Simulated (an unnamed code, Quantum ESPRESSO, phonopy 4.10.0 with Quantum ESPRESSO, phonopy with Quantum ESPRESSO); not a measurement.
# Cs3SCl (Pm-3m): zone-centre modes from displaced atoms, part 3 of 3

Aim: the zone-centre modes of Cs3SCl (Pm-3m) from the forces on displaced atoms, in more than one program.

unnamed code; DFT PBE, scalar-relativistic, plane waves, PAW (first level; the others are named where they enter).

So far. Step 5 (Reference phonons by linear response): The lowest optical mode at Γ is imaginary, 53i cm⁻¹. Step 6 (Displaced cells, Quantum ESPRESSO PBE): The largest force components lie between 0.0056 and 0.039 eV/Å.

The structure was built from a prototype and need not be the compound's stable phase.

## 7. Force constants by phonopy, Quantum ESPRESSO PBE

Level of this step: DFT PBE, scalar-relativistic, plane waves, SSSP efficiency pseudopotentials (phonopy 4.10.0 with Quantum ESPRESSO).

Forces over shifts give the constants, symmetry fills in the rest, and the drift of the forces is removed so that the acoustic modes vanish at Γ.

File phonons.py:

```python
import numpy as np
import phonopy

ph = phonopy.load('phonopy_disp.yaml', produce_fc=False, is_nac=False)
f = np.load('forces.npy')
ph.forces = f - f.mean(axis=1, keepdims=True)
ph.produce_force_constants()
ph.symmetrize_force_constants()
ph.run_qpoints([[0, 0, 0]])
print('THz', np.round(ph.qpoints.frequencies[0], 3))
ph.set_irreps([0, 0, 0], degeneracy_tolerance=0.05)
ph.show_irreps()
```

Started as:

```bash
> python phonons.py
```

Log:

```text
THz [-1.6   -1.6   -1.6   -0.686 -0.686 -0.686 -0.     0.     0.     1.463
  1.463  1.463  4.222  4.222  4.222]

-------------------------------
  Irreducible representations
-------------------------------
q-point: [0. 0. 0.]
Point group: m-3m
Point group at q-point: m-3m

Original rotation matrices:

     1         2         3         4         5         6
 --------  --------  --------  --------  --------  --------
  1  0  0  -1  0  0   0 -1  0   0  1  0  -1  0  0   1  0  0
  0  1  0   0 -1  0   1  0  0  -1  0  0   0 -1  0   0  1  0
  0  0  1   0  0 -1   0  0  1   0  0 -1   0  0  1   0  0 -1

     7         8         9        10        11        12
 --------  --------  --------  --------  --------  --------
  0  1  0   0 -1  0   1  0  0  -1  0  0   0 -1  0   0  1  0
 -1  0  0   1  0  0   0 -1  0   0  1  0  -1  0  0   1  0  0
  0  0  1   0  0 -1   0  0 -1   0  0  1   0  0 -1   0  0  1

    13        14        15        16        17        18
 --------  --------  --------  --------  --------  --------
 -1  0  0   1  0  0   0  1  0   0 -1  0   0  0  1   0  0 -1
  0  1  0   0 -1  0   1  0  0  -1  0  0   1  0  0  -1  0  0
  0  0 -1   0  0  1   0  0 -1   0  0  1   0  1  0   0 -1  0

    19        20        21        22        23        24
 --------  --------  --------  --------  --------  --------
  0  0  1   0  0 -1   0  0  1   0  0 -1   0  0  1   0  0 -1
  0 -1  0   0  1  0  -1  0  0   1  0  0   0  1  0   0 -1  0
  1  0  0  -1  0  0   0 -1  0   0  1  0  -1  0  0   1  0  0

    25        26        27        28        29        30
 --------  --------  --------  --------  --------  --------
  0  0 -1   0  0  1   0  0 -1   0  0  1   0  0 -1   0  0  1
  1  0  0  -1  0  0   0 -1  0   0  1  0  -1  0  0   1  0  0
  0 -1  0   0  1  0  -1  0  0   1  0  0   0  1  0   0 -1  0

    31        32        33        34        35        36
 --------  --------  --------  --------  --------  --------
  0  0 -1   0  0  1   0  1  0   0 -1  0   1  0  0  -1  0  0
[...]
37        38        39        40        41        42
 --------  --------  --------  --------  --------  --------
[...]
43        44        45        46        47        48
 --------  --------  --------  --------  --------  --------
[...]
Transformation matrix:

 1.000  0.000  0.000
 0.000  1.000  0.000
 0.000  0.000  1.000

Rotation matrices after transformation matrix:

     E         i        C4        S4       C4^2       sgh
 --------  --------  --------  --------  --------  --------
[...]
C4        S4       C4^2       sgh       C2        sgd
 --------  --------  --------  --------  --------  --------
[...]
C4^2       sgh       C2        sgd       C3        S6
 --------  --------  --------  --------  --------  --------
[...]
C2        sgd       C3        S6        C4        S4
 --------  --------  --------  --------  --------  --------
[...]
C3        S6        C2        sgd       C3        S6
 --------  --------  --------  --------  --------  --------
[...]
C4        S4        C3        S6        C4        S4
 --------  --------  --------  --------  --------  --------
[...]
0  1  0   0 -1  0   0  0  1   0  0 -1   0  0  1   0  0 -1
  1  0  0  -1  0  0   1  0  0  -1  0  0   0 -1  0   0  1  0

    C3        S6        C2        sgd       C3        S6
 --------  --------  --------  --------  --------  --------
  0 -1  0   0  1  0  -1  0  0   1  0  0   0 -1  0   0  1  0
  0  0  1   0  0 -1   0  0  1   0  0 -1   0  0 -1   0  0  1
 -1  0  0   1  0  0   0  1  0   0 -1  0   1  0  0  -1  0  0

    C2        sgd       C3        S6        C4        S4
 --------  --------  --------  --------  --------  --------
 -1  0  0   1  0  0   0  1  0   0 -1  0   1  0  0  -1  0  0
  0  0 -1   0  0  1   0  0 -1   0  0  1   0  0 -1   0  0  1
  0 -1  0   0  1  0  -1  0  0   1  0  0   0  1  0   0 -1  0

Character table:

  1 (  -1.600): T1u
    ( 3,   0.0) ( 3, 180.0) ( 1,   0.0) ( 1, 180.0) ( 1, 180.0) ( 1,   0.0)
    ( 1,   0.0) ( 1, 180.0) ( 1, 180.0) ( 1,   0.0) ( 1, 180.0) ( 1,   0.0)
    ( 1, 180.0) ( 1,   0.0) ( 1, 180.0) ( 1,   0.0) ( 0,   0.0) ( 0,   0.0)
    ( 1, 180.0) ( 1,   0.0) ( 0,   0.0) ( 0,   0.0) ( 1,   0.0) ( 1, 180.0)
    ( 0,   0.0) ( 0,   0.0) ( 1, 180.0) ( 1,   0.0) ( 0,   0.0) ( 0,   0.0)
    ( 1,   0.0) ( 1, 180.0) ( 0,   0.0) ( 0,   0.0) ( 1,   0.0) ( 1, 180.0)
    ( 0,   0.0) ( 0,   0.0) ( 1, 180.0) ( 1,   0.0) ( 0,   0.0) ( 0,   0.0)
    ( 1, 180.0) ( 1,   0.0) ( 0,   0.0) ( 0,   0.0) ( 1,   0.0) ( 1, 180.0)

  4 (  -0.686): T2u
    ( 3,   0.0) ( 3, 180.0) ( 1, 180.0) ( 1,   0.0) ( 1, 180.0) ( 1,   0.0)
    ( 1, 180.0) ( 1,   0.0) ( 1, 180.0) ( 1,   0.0) ( 1,   0.0) ( 1, 180.0)
    ( 1, 180.0) ( 1,   0.0) ( 1,   0.0) ( 1, 180.0) ( 0,   0.0) ( 0,   0.0)
    ( 1,   0.0) ( 1, 180.0) ( 0,   0.0) ( 0,   0.0) ( 1, 180.0) ( 1,   0.0)
    ( 0,   0.0) ( 0,   0.0) ( 1,   0.0) ( 1, 180.0) ( 0,   0.0) ( 0,   0.0)
    ( 1, 180.0) ( 1,   0.0) ( 0,   0.0) ( 0,   0.0) ( 1, 180.0) ( 1,   0.0)
    ( 0,   0.0) ( 0,   0.0) ( 1,   0.0) ( 1, 180.0) ( 0,   0.0) ( 0,   0.0)
    ( 1,   0.0) ( 1, 180.0) ( 0,   0.0) ( 0,   0.0) ( 1, 180.0) ( 1,   0.0)

  7 (  -0.000): T1u
[...]
10 (   1.463): T1u
[...]
13 (   4.222): T1u
    ( 3,   0.0) ( 3, 180.0) ( 1,   0.0) ( 1, 180.0) ( 1, 180.0) ( 1,   0.0)
    ( 1,   0.0) ( 1, 180.0) ( 1, 180.0) ( 1,   0.0) ( 1, 180.0) ( 1,   0.0)
    ( 1, 180.0) ( 1,   0.0) ( 1, 180.0) ( 1,   0.0) ( 0,   0.0) ( 0,   0.0)
    ( 1, 180.0) ( 1,   0.0) ( 0,   0.0) ( 0,   0.0) ( 1,   0.0) ( 1, 180.0)
    ( 0,   0.0) ( 0,   0.0) ( 1, 180.0) ( 1,   0.0) ( 0,   0.0) ( 0,   0.0)
    ( 1,   0.0) ( 1, 180.0) ( 0,   0.0) ( 0,   0.0) ( 1,   0.0) ( 1, 180.0)
    ( 0,   0.0) ( 0,   0.0) ( 1, 180.0) ( 1,   0.0) ( 0,   0.0) ( 0,   0.0)
    ( 1, 180.0) ( 1,   0.0) ( 0,   0.0) ( 0,   0.0) ( 1,   0.0) ( 1, 180.0)
```

Worked out from the results:

```yaml
highest_optical_zone_centre_mode_no_lo_to_term: 140.8 cm⁻¹
lowest_optical_zone_centre_mode: -53.37 cm⁻¹
```

No LO-TO term; unit eigenvectors of the mass-weighted matrix. The modes at Γ (shares of kinetic energy by element, %) (negative means imaginary):

| mode | frequency (cm⁻¹) | symmetry | Cl % | S % | Cs % |
| --- | --- | --- | --- | --- | --- |
| 1 | -53.4 | T1u | 73 | 2 | 24 |
| 2 | -53.4 | T1u | 73 | 2 | 24 |
| 3 | -53.4 | T1u | 73 | 2 | 24 |
| 4 | -22.9 | T2u | 0 | 0 | 100 |
| 5 | -22.9 | T2u | 0 | 0 | 100 |
| 6 | -22.9 | T2u | 0 | 0 | 100 |
| 7 | 0.0 | T1u | 8 | 7 | 86 |
| 8 | 0.0 | T1u | 8 | 7 | 86 |
| 9 | 0.0 | T1u | 8 | 7 | 86 |
| 10 | 48.8 | T1u | 19 | 15 | 67 |
| 11 | 48.8 | T1u | 19 | 15 | 67 |
| 12 | 48.8 | T1u | 19 | 15 | 67 |
| 13 | 140.8 | T1u | 0 | 76 | 24 |
| 14 | 140.8 | T1u | 0 | 76 | 24 |
| 15 | 140.8 | T1u | 0 | 76 | 24 |

The highest optical mode goes from 141.9 cm⁻¹ in the first level to 140.8 cm⁻¹ in the same cell.

## 8. The two compared: unnamed-code PBE and Quantum ESPRESSO PBE SSSP efficiency 45

Modes are matched by rank at each shared wavevector, so modes of unlike symmetry can be paired where their order differs.

Numbers from this step:

```
root-mean-square difference : 0.57 cm⁻¹
largest difference          : 1.12 cm⁻¹
```

Mode numbers are those of the first run; the acoustic modes at Γ are left out. Frequencies side by side, by row:

| q (reciprocal lattice) | mode | unnamed-code PBE (cm⁻¹) | Quantum ESPRESSO PBE SSSP efficiency 45 (cm⁻¹) |
| --- | --- | --- | --- |
| 0 0 0 | 1 | -53.24 | -53.37 |
| 0 0 0 | 2 | -53.24 | -53.37 |
| 0 0 0 | 3 | -53.24 | -53.37 |
| 0 0 0 | 4 | -23.07 | -22.88 |
| 0 0 0 | 5 | -23.07 | -22.88 |
| 0 0 0 | 6 | -23.07 | -22.88 |
| 0 0 0 | 10 | 48.83 | 48.81 |
| 0 0 0 | 11 | 48.83 | 48.81 |
| 0 0 0 | 12 | 48.83 | 48.81 |
| 0 0 0 | 13 | 141.9 | 140.8 |
| 0 0 0 | 14 | 141.9 | 140.8 |
| 0 0 0 | 15 | 141.9 | 140.8 |

The largest difference on the solved modes is 1.12 cm⁻¹, 0.79 % of the first level's highest frequency.

## 9. The ladder

Results are set side by side.

Optical modes at the zone centre, no LO-TO term. Levels:

| level | volume (Å³/atom) | highest (cm⁻¹) | median (cm⁻¹) | lowest optical (cm⁻¹) | imaginary modes | CPU time (s) |
| --- | --- | --- | --- | --- | --- | --- |
| unnamed-code PBE | 58.55 | 141.9 | 12.9 | -53.2 | 6 | 211.2 |
| Quantum ESPRESSO PBE SSSP efficiency 45 | 58.55 | 140.8 | 13 | -53.4 | 6 | – |

The highest mode spans 140.8 to 141.9 cm⁻¹ over the rows.

## 10. Outcome

- space group after relaxation: Pm-3m
- volume per atom: 58.6 Å³
- gap on the k-mesh: 1.17 eV
- highest and lowest optical mode, unnamed-code PBE: 142 and -53 cm⁻¹
- highest and lowest optical mode, Quantum ESPRESSO PBE SSSP efficiency 45: 141 and -53 cm⁻¹
- highest optical zone-centre mode (no LO-TO term) (first level): 141.9 cm⁻¹

In words: With unnamed-code PBE the optical modes of Cs3SCl at the zone centre run from 53i to 142 cm⁻¹, so the structure is a saddle point at this level. Without the LO-TO term the highest polar mode is the transverse one. In the first level's cell, Quantum ESPRESSO PBE SSSP efficiency 45 misses unnamed-code PBE by 0.40 % of its highest frequency (root mean square). Imaginary modes count as negative numbers here; near zero a small change of the force constants moves a frequency far, so these shares overstate differences in soft modes and another measure could rank the levels otherwise. Where modes are paired by rank, a crossing of modes can hide larger changes than these shares show. Run on this crystal but set aside and not shown: CP2K PBE DZVP-MOLOPT-SR-GTH (Gaussian sets with semicore s-block shells gave wrong forces in tests; it missed the first level by 5.3 % in the root mean square); SIESTA PBE SZP (a grid too coarse for forces; it missed the first level by 23 % in the root mean square). Every level has imaginary modes at the zone centre, so this structure is a saddle point. No LO-TO term was added to the displaced-cell results, so polar modes near Γ lack their splitting. These are harmonic frequencies at zero temperature: anharmonic shifts and linewidths and thermal expansion are left out. Spin-orbit coupling is left out, which can matter for the heavy elements here. The structure is a hypothetical one, built on a prototype.

Measured cost of this study's runs, whether or not they are used above (PBE, Cs3SCl, 5 atoms, k-mesh 4×4×4), all on 2 threads of Arm Neoverse V2, shared host:

| program | run | cutoff | basis | supercell | runs | wall time |
| --- | --- | --- | --- | --- | --- | --- |
| unnamed code | SCF | 420 eV | – | – | 1 | 2.4 s |
| unnamed code | cell relaxation | 420 eV | – | – | 2 | 5.8 to 11 s each |
| unnamed code | DFPT phonons | 420 eV | – | – | 1 | 1.8 min |

[Host names and launcher messages were left out of these logs when they were recorded.]

[Logs are printed without paths, hosts, clocks, repeated set-up lines and the standing remarks that a program may print on its own settings, such as how far it seeks lower states.]

[Hosts, paths, dates, database ids (printed as entryN), source tags and the programs' standing remarks are cut or masked in the printed files.]

[This study's Quantum ESPRESSO runs used version 7.5.]
